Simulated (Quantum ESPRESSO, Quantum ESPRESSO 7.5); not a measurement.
# 1T-PtS2, 1 layer against a metal electrode: a series in the charge of the slab

What law, if any, do the results for 1T-PtS2, 1 layer against a metal electrode follow against the charge of the slab?

Program: Quantum ESPRESSO 7.5. Level of theory: plane-wave DFT, PBE, GBRV ultrasoft pseudopotentials (geometry by pw.x at PBE-D3(BJ), GBRV ultrasoft). Results are calculated unless marked as measured.

### 1. Set-up

The cell holds 3 atoms: 2 S and 1 Pt. Cell: a = 3.570 Å, b = 3.570 Å, c = 18.014 Å, α = 90.0°, β = 90.0°, γ = 120.0°. It derives from PtS2. Vacuum lies along c.

Set-up: The slab is relaxed neutral under PBE-D3(BJ), then held. ESM with bc3: vacuum below and a metal electrode about 6 Å above the top atoms. Fermi-Dirac smearing of 0.004 Ry and a dense mesh. Charges are set per cell from the starting area.

Members 2, 3, 4.5, 6, 7 and 8 took the same steps and show in the table alone.

### 2. Relaxing cell and ions of the reference

What the set-up leaves free in this member is relaxed.

File ref.relax.in:

```
&control
  prefix = 'ref.relax'
  outdir = './out'
  pseudo_dir = './pseudo'
  nstep = 80
  forc_conv_thr = 0.0004
  calculation = 'vc-relax'
  etot_conv_thr = 1e-06
/
&system
  ibrav = 0
  nat = 3
  ntyp = 2
  ecutwfc = 50
  ecutrho = 250
  vdw_corr = 'grimme-d3'
  dftd3_version = 4
  occupations = 'smearing'
  smearing = 'fd'
  degauss = 0.004
/
&electrons
  conv_thr = 1e-09
  mixing_beta = 0.4
  electron_maxstep = 120
  mixing_mode = 'plain'
/
&ions
/
&cell
  cell_dofree = '2Dxy'
  press_conv_thr = 0.3
/
ATOMIC_SPECIES
  S   32.0600  s_pbe_v1.4.uspp.F.UPF
  Pt  195.0840  pt_pbe_v1.4.uspp.F.UPF
CELL_PARAMETERS angstrom
  3.57000000000000 0.00000000000000 0.00000000000000
  -1.78500000000000 3.09171069151045 0.00000000000000
  0.00000000000000 0.00000000000000 18.01408639338038
ATOMIC_POSITIONS crystal
  S   0.666666666700 0.333333333300 0.444096904239
  Pt  0.000000000000 0.000000000000 0.500000000000
  S   0.333333333300 0.666666666700 0.555903095761
K_POINTS automatic
  12 12 1 0 0 0
```

Run with:

```sh
$ OMP_NUM_THREADS=1 mpirun -n 4 pw.x -nk 4 -in ref.relax.in > ref.relax.out
```

What it wrote:

```text
Program PWSCF v.7.5 starts
[citation notice left out]

     Parallel version (MPI & OpenMP), running on       4 processor cores
     Number of MPI processes:                 4
     Threads/MPI process:                     1

     MPI processes distributed on     1 nodes
[...]
Current dimensions of program PWSCF are:
     Max number of different atomic species (ntypx) = 10
     Max number of k-points (npk) =  40000
     Max angular momentum in pseudopotentials (lmaxx) =  4
     Message from routine setup:
     using ibrav=0 with symmetry is DISCOURAGED, use correct ibrav instead

     K-points division:     npool     =       4
     Subspace diagonalization in iterative solution of the eigenvalue problem:
     a serial algorithm will be used

     G-vector sticks info
     --------------------
     sticks:   dense  smooth     PW     G-vecs:    dense   smooth      PW
     Sum         769     637    187                89427    64017   10313

     Using Slab Decomposition

     bravais-lattice index     =            0
     lattice parameter (alat)  =       6.7463  a.u.
     unit-cell volume          =    1341.7633 (a.u.)^3
     number of atoms/cell      =            3
     number of atomic types    =            2
     number of electrons       =        28.00
     number of Kohn-Sham states=           18
     kinetic-energy cutoff     =      50.0000  Ry
     charge density cutoff     =     250.0000  Ry
     scf convergence threshold =      1.0E-09
     mixing beta               =       0.4000
     number of iterations used =            8  plain     mixing
     energy convergence thresh.=      1.0E-06
     force convergence thresh. =      4.0E-04
     press convergence thresh. =      3.0E-01
     Exchange-correlation=  SLA  PW   PBX  PBC
                           (   1   4   3   4   0   0   0)
     nstep                     =           80

     celldm(1)=   6.746322  celldm(2)=   0.000000  celldm(3)=   0.000000
     celldm(4)=   0.000000  celldm(5)=   0.000000  celldm(6)=   0.000000

     crystal axes: (cart. coord. in units of alat)
               a(1) = (   1.000000   0.000000   0.000000 )
               a(2) = (  -0.500000   0.866025   0.000000 )
               a(3) = (   0.000000   0.000000   5.045963 )

     reciprocal axes: (cart. coord. in units 2 pi/alat)
               b(1) = (  1.000000  0.577350 -0.000000 )
               b(2) = (  0.000000  1.154701  0.000000 )
               b(3) = (  0.000000 -0.000000  0.198178 )

     PseudoPot. # 1 for S  read from file:
     ./pseudo/s_pbe_v1.4.uspp.F.UPF
     Pseudo is Ultrasoft + core correction, Zval =  6.0
     Generated by new atomic code, or converted to UPF format
     Using radial grid of  907 points,  6 beta functions with:
                l(1) =   0
                l(2) =   0
                l(3) =   1
                l(4) =   1
                l(5) =   2
                l(6) =   2
     Q(r) pseudized with  8 coefficients,  rinner =    1.300   1.300   1.300
                                                       1.300   1.300

     PseudoPot. # 2 for Pt read from file:
     ./pseudo/pt_pbe_v1.4.uspp.F.UPF
     Pseudo is Ultrasoft + core correction, Zval = 16.0
     Generated by new atomic code, or converted to UPF format
     Using radial grid of  985 points,  6 beta functions with:
                l(1) =   0
                l(2) =   0
                l(3) =   1
                l(4) =   1
                l(5) =   2
                l(6) =   2
     Q(r) pseudized with  8 coefficients,  rinner =    1.300   1.300   1.300
                                                       1.300   1.300

     atomic species   valence    mass     pseudopotential
     S                 6.00    32.06000     S ( 1.00)
     Pt               16.00   195.08400     Pt( 1.00)

     12 Sym. Ops., with inversion, found

   Cartesian axes

     site n.     atom                  positions (alat units)
         1        S      tau(   1) = (   0.5000000   0.2886751   2.2408964  )
         2        Pt     tau(   2) = (   0.0000000   0.0000000   2.5229813  )
         3        S      tau(   3) = (  -0.0000000   0.5773503   2.8050662  )

     --------------------------------------------
     DFT-D3 Dispersion Correction (3-body terms):
     --------------------------------------------
       Reference C6 values for interpolation:

         atom   Coordination number   C6
         S          0.000           268.01
         S          0.995           261.99
         S          1.990           251.62
         Pt         0.000           782.29
         Pt         1.919           692.72
         Pt         6.667           673.75

       Values used:

         atom   Coordination number  R0_AB[au]  C6      C8
         S          3.966            3.128    251.62  12327.25
         Pt         6.331            3.168    673.75  70061.90
         S          3.966            3.128    251.62  12327.25

         Molecular C6 ( Ry / a.u.^6 ) =      3322.79

     number of k points=    19  Fermi-Dirac smearing, width (Ry)=  0.0040
                       cart. coord. in units 2pi/alat
        k(    1) = (   0.0000000   0.0000000   0.0000000), wk =   0.0138889
        k(    2) = (   0.0000000   0.0962250   0.0000000), wk =   0.0833333
        k(    3) = (   0.0000000   0.1924501   0.0000000), wk =   0.0833333
        k(    4) = (   0.0000000   0.2886751   0.0000000), wk =   0.0833333
        k(    5) = (   0.0000000   0.3849002   0.0000000), wk =   0.0833333
        k(    6) = (   0.0000000   0.4811252   0.0000000), wk =   0.0833333
        k(    7) = (   0.0000000  -0.5773503   0.0000000), wk =   0.0416667
        k(    8) = (   0.0833333   0.1443376   0.0000000), wk =   0.0833333
        k(    9) = (   0.0833333   0.2405626   0.0000000), wk =   0.1666667
        k(   10) = (   0.0833333   0.3367877   0.0000000), wk =   0.1666667
[...]
k(   19) = (   0.3333333   0.5773503   0.0000000), wk =   0.0277778

     Dense  grid:    89427 G-vectors     FFT dimensions: (  36,  36, 180)

     Smooth grid:    64017 G-vectors     FFT dimensions: (  32,  32, 160)

     Estimated max dynamical RAM per process >     149.70 MB

     Estimated total dynamical RAM >     533.29 MB

     Initial potential from superposition of free atoms

     starting charge      27.4999, renormalised to      28.0000

     negative rho (up, down):  1.830E-01 0.000E+00
     Starting wfcs are   20 randomized atomic wfcs

     total cpu time spent up to now is        1.3 secs

     per-process dynamical memory:    78.8 Mb

     Self-consistent Calculation

[...]
estimated scf accuracy    <       0.00092945 Ry

[...]
iteration #  9     ecut=    50.00 Ry     beta= 0.40
[...]
negative rho (up, down):  1.721E-01 0.000E+00

[...]
End of self-consistent calculation

[...]
the Fermi energy is    -1.0685 ev

!    total energy              =    -259.02744316 Ry
     estimated scf accuracy    <          6.0E-10 Ry
     smearing contrib. (-TS)   =      -0.00000001 Ry
     internal energy E=F+TS    =    -259.02744315 Ry

     The total energy is F=E-TS. E is the sum of the following terms:
     one-electron contribution =    -994.03372108 Ry
     hartree contribution      =     499.80145408 Ry
     xc contribution           =     -73.73497180 Ry
     ewald contribution        =     308.99837409 Ry
     DFT-D3 Dispersion         =      -0.05857844 Ry

     convergence has been achieved in   9 iterations

     negative rho (up, down):  1.721E-01 0.000E+00

     Forces acting on atoms (cartesian axes, Ry/au):

     atom    1 type  1   force =     0.00000000    0.00000000   -0.02565226
     atom    2 type  2   force =     0.00000000    0.00000000    0.00000000
     atom    3 type  1   force =    -0.00000000   -0.00000000    0.02565226

     Total force =     0.036278     Total SCF correction =     0.000059

     Computing stress (Cartesian axis) and pressure

     negative rho (up, down):  1.721E-01 0.000E+00
          total   stress  (Ry/bohr**3)                   (kbar)     P=        1.37
  -0.00002526   0.00000000   0.00000000           -3.72        0.00        0.00
   0.00000000  -0.00002526   0.00000000            0.00       -3.72        0.00
  -0.00000000  -0.00000000   0.00007846           -0.00       -0.00       11.54

     Energy error            =      1.3E-02 Ry
     Gradient error          =      2.6E-02 Ry/Bohr
     Cell gradient error     =      3.7E+00 kbar

     number of scf cycles    =   3
     number of bfgs steps    =   2

     enthalpy           old  =    -259.0139906924 Ry
     enthalpy           new  =    -259.0274431563 Ry

     CASE: enthalpy          _new < enthalpy          _old

     new trust radius        =       0.0666713596 bohr
     new conv_thr            =       0.0000000006 Ry

     new unit-cell volume =   1387.16000 a.u.^3 (   205.55590 Ang^3 )
     density =      2.09392 g/cm^3

CELL_PARAMETERS (angstrom)
   3.629890643  -0.000000000   0.000000000
  -1.814945321   3.143577510   0.000000000
   0.000000000   0.000000000  18.014086393

ATOMIC_POSITIONS (crystal)
S                0.6666666667        0.3333333333        0.4347888026
Pt               0.0000000000        0.0000000000        0.5000000000
S                0.3333333333        0.6666666667        0.5652111974

[...]
NEW-OLD atomic charge density approx. for the potential
     New effective cutoffs (rho, wfc):  249.49   49.97

     negative rho (up, down):  1.721E-01 0.000E+00

     total cpu time spent up to now is       54.0 secs

     per-process dynamical memory:    84.5 Mb

[...]
!    total energy              =    -259.02955188 Ry
[...]
Total force =     0.010930     Total SCF correction =     0.000050
[...]
number of bfgs steps    =   3
[...]
new trust radius        =       0.0327487835 bohr
[...]
!    total energy              =    -259.03032993 Ry
[...]
Total force =     0.002071     Total SCF correction =     0.000018
[...]
number of bfgs steps    =   4
[...]
new trust radius        =       0.0360236619 bohr
[...]
!    total energy              =    -259.03134525 Ry
[...]
Total force =     0.004666     Total SCF correction =     0.000003
[...]
number of bfgs steps    =   5
[...]
new trust radius        =       0.0540354928 bohr
[...]
!    total energy              =    -259.03245843 Ry
[...]
Total force =     0.008338     Total SCF correction =     0.000010
[...]
number of bfgs steps    =   6
[...]
new trust radius        =       0.0755198440 bohr
[...]
!    total energy              =    -259.03320263 Ry
[...]
Total force =     0.006187     Total SCF correction =     0.000002
[...]
number of bfgs steps    =   7
[...]
new trust radius        =       0.0070113992 bohr
[...]
!    total energy              =    -259.03326793 Ry
[...]
Total force =     0.002324     Total SCF correction =     0.000006
[...]
number of bfgs steps    =   8
[...]
new trust radius        =       0.0067901401 bohr
[...]
!    total energy              =    -259.03327848 Ry
[...]
Total force =     0.000034     Total SCF correction =     0.000001
[...]
number of bfgs steps    =   9
[...]
new trust radius        =       0.0004946718 bohr
[...]
Self-consistent Calculation

     iteration #  1     ecut=    50.00 Ry     beta= 0.40
     Davidson diagonalization with overlap
     ethr =  1.00E-06,  avg # of iterations =  2.0

     Threshold (ethr) on eigenvalues was too large:
     Diagonalizing with lowered threshold

     Davidson diagonalization with overlap
     ethr =  1.86E-10,  avg # of iterations =  4.8

     negative rho (up, down):  1.722E-01 0.000E+00

     total cpu time spent up to now is      153.7 secs

     total energy              =    -259.03327851 Ry
     estimated scf accuracy    <          6.1E-09 Ry

[...]
iteration #  5     ecut=    50.00 Ry     beta= 0.40
[...]
negative rho (up, down):  1.722E-01 0.000E+00

[...]
End of self-consistent calculation

          k = 0.0000 0.0000 0.0000 (  8027 PWs)   bands (ev):

   -54.6247 -54.6247 -54.5450 -15.8613 -13.6316  -7.3545  -7.3545  -7.0642
    -4.6828  -4.6828  -2.6166  -2.5042  -2.0357  -2.0357   1.4549   1.4549
     3.5432   3.9507

          k =-0.0000 0.0970 0.0000 (  8041 PWs)   bands (ev):

   -54.6262 -54.6251 -54.5448 -15.7728 -13.6510  -7.3487  -7.3000  -6.9831
    -4.8168  -4.7548  -2.9988  -2.3691  -1.9916  -1.8735   1.0254   1.3367
     3.7232   4.1107

          k =-0.0000 0.1941 0.0000 (  8033 PWs)   bands (ev):

   -54.6302 -54.6261 -54.5443 -15.5183 -13.7045  -7.3123  -7.1546  -6.7525
    -5.2607  -4.8988  -3.5258  -2.0990  -1.9676  -1.8139   0.2770   1.1158
     4.1527   4.4542

          k =-0.0000 0.2911 0.0000 (  8027 PWs)   bands (ev):

   -54.6357 -54.6275 -54.5436 -15.1346 -13.7767  -7.2427  -6.9773  -6.4775
    -5.8687  -4.9656  -3.8227  -2.2354  -2.1578  -1.9539   0.0157   1.0142
     4.4309   4.7861

          k =-0.0000 0.3881 0.0000 (  8035 PWs)   bands (ev):

   -54.6412 -54.6289 -54.5429 -14.6984 -13.8411  -7.4303  -6.8507  -6.5091
    -5.7849  -4.8211  -3.9139  -2.9770  -2.6098  -2.2364   0.4060   1.0755
     3.9407   5.4698

          k =-0.0000 0.4852 0.0000 (  7989 PWs)   bands (ev):

   -54.6453 -54.6300 -54.5424 -14.3506 -13.8584  -7.9490  -6.8046  -6.2115
    -5.5324  -4.4319  -3.8235  -3.6303  -3.2131  -2.7465   0.8886   1.1817
     3.7376   5.1973

[...]
the Fermi energy is    -0.8661 ev

!    total energy              =    -259.03327851 Ry
     estimated scf accuracy    <          3.2E-12 Ry
     smearing contrib. (-TS)   =      -0.00000000 Ry
     internal energy E=F+TS    =    -259.03327851 Ry

     The total energy is F=E-TS. E is the sum of the following terms:
     one-electron contribution =   -1015.48864300 Ry
     hartree co
[key lines of the parts left out:]
convergence has been achieved in   8 iterations
```

Run time: 3.1 min. Hardware: 4 MPI ranks of Arm Neoverse V2, shared host; peak memory 0.71 GiB.

The steps of the relaxation:

```csv
step,energy less that of the first step (eV),largest force (eV/Å),volume (Å³)
1,0.0000,3.0632,198.83
2,-0.3891,1.7980,202.48
3,-0.5721,0.6595,205.25
4,-0.6008,0.1987,205.56
5,-0.6114,0.0376,204.71
6,-0.6252,0.0848,202.86
7,-0.6403,0.1516,199.91
8,-0.6504,0.1125,195.82
9,-0.6513,0.0423,195.44
10,-0.6515,0.0006,195.51
11,-0.6515,0.0000,195.54
12,-0.6512,0.0000,195.54
```

```csv
cell as run,before,after,change
a (Å),3.570,3.540,-0.8 %
b (Å),3.570,3.540,-0.8 %
```

The atoms that moved most (Å, along periodic axes as changes of fractional coordinates times the final cell, across vacuum about the mean position):

```csv
atom,dx,dy,dz,length
S1,0.000,0.000,-0.234,0.234
S3,0.000,0.000,0.234,0.234
```

Final coordinates:

```cif
data_structure
_symmetry_space_group_name_H-M 'P 1'
_symmetry_Int_Tables_number 1
_cell_length_a 3.5403
_cell_length_b 3.5403
_cell_length_c 18.0141
_cell_angle_alpha 90.000
_cell_angle_beta 90.000
_cell_angle_gamma 120.000
_cell_volume 195.54
loop_
_atom_site_label
_atom_site_type_symbol
_atom_site_fract_x
_atom_site_fract_y
_atom_site_fract_z
_atom_site_occupancy
S1 S 0.66667 0.33333 0.43113 1
Pt2 Pt 0.00000 0.00000 0.50000 1
S3 S 0.33333 0.66667 0.56887 1
```

 The last row is no step: it is a fresh SCF in the final cell with a new plane-wave basis, +0 meV from the row before.

Read from the output:

- free energy: -3524.3270 eV
- Fermi energy: -0.866 eV

[end of part 1 of 3]

[Logs are printed without paths, hosts, clocks, repeated set-up lines and the standing remarks that a program may print on its own settings, such as how far it seeks lower states.]

[Hosts, paths, dates, database ids (printed as entryN), source tags and the programs' standing remarks are cut or masked in the printed files.]

[Maps of the electrostatic potential energy from the unnamed code leave out the sawtooth potential of an applied field or a dipole correction, so their vacuum need not be flat; planar profiles and work functions include it.]
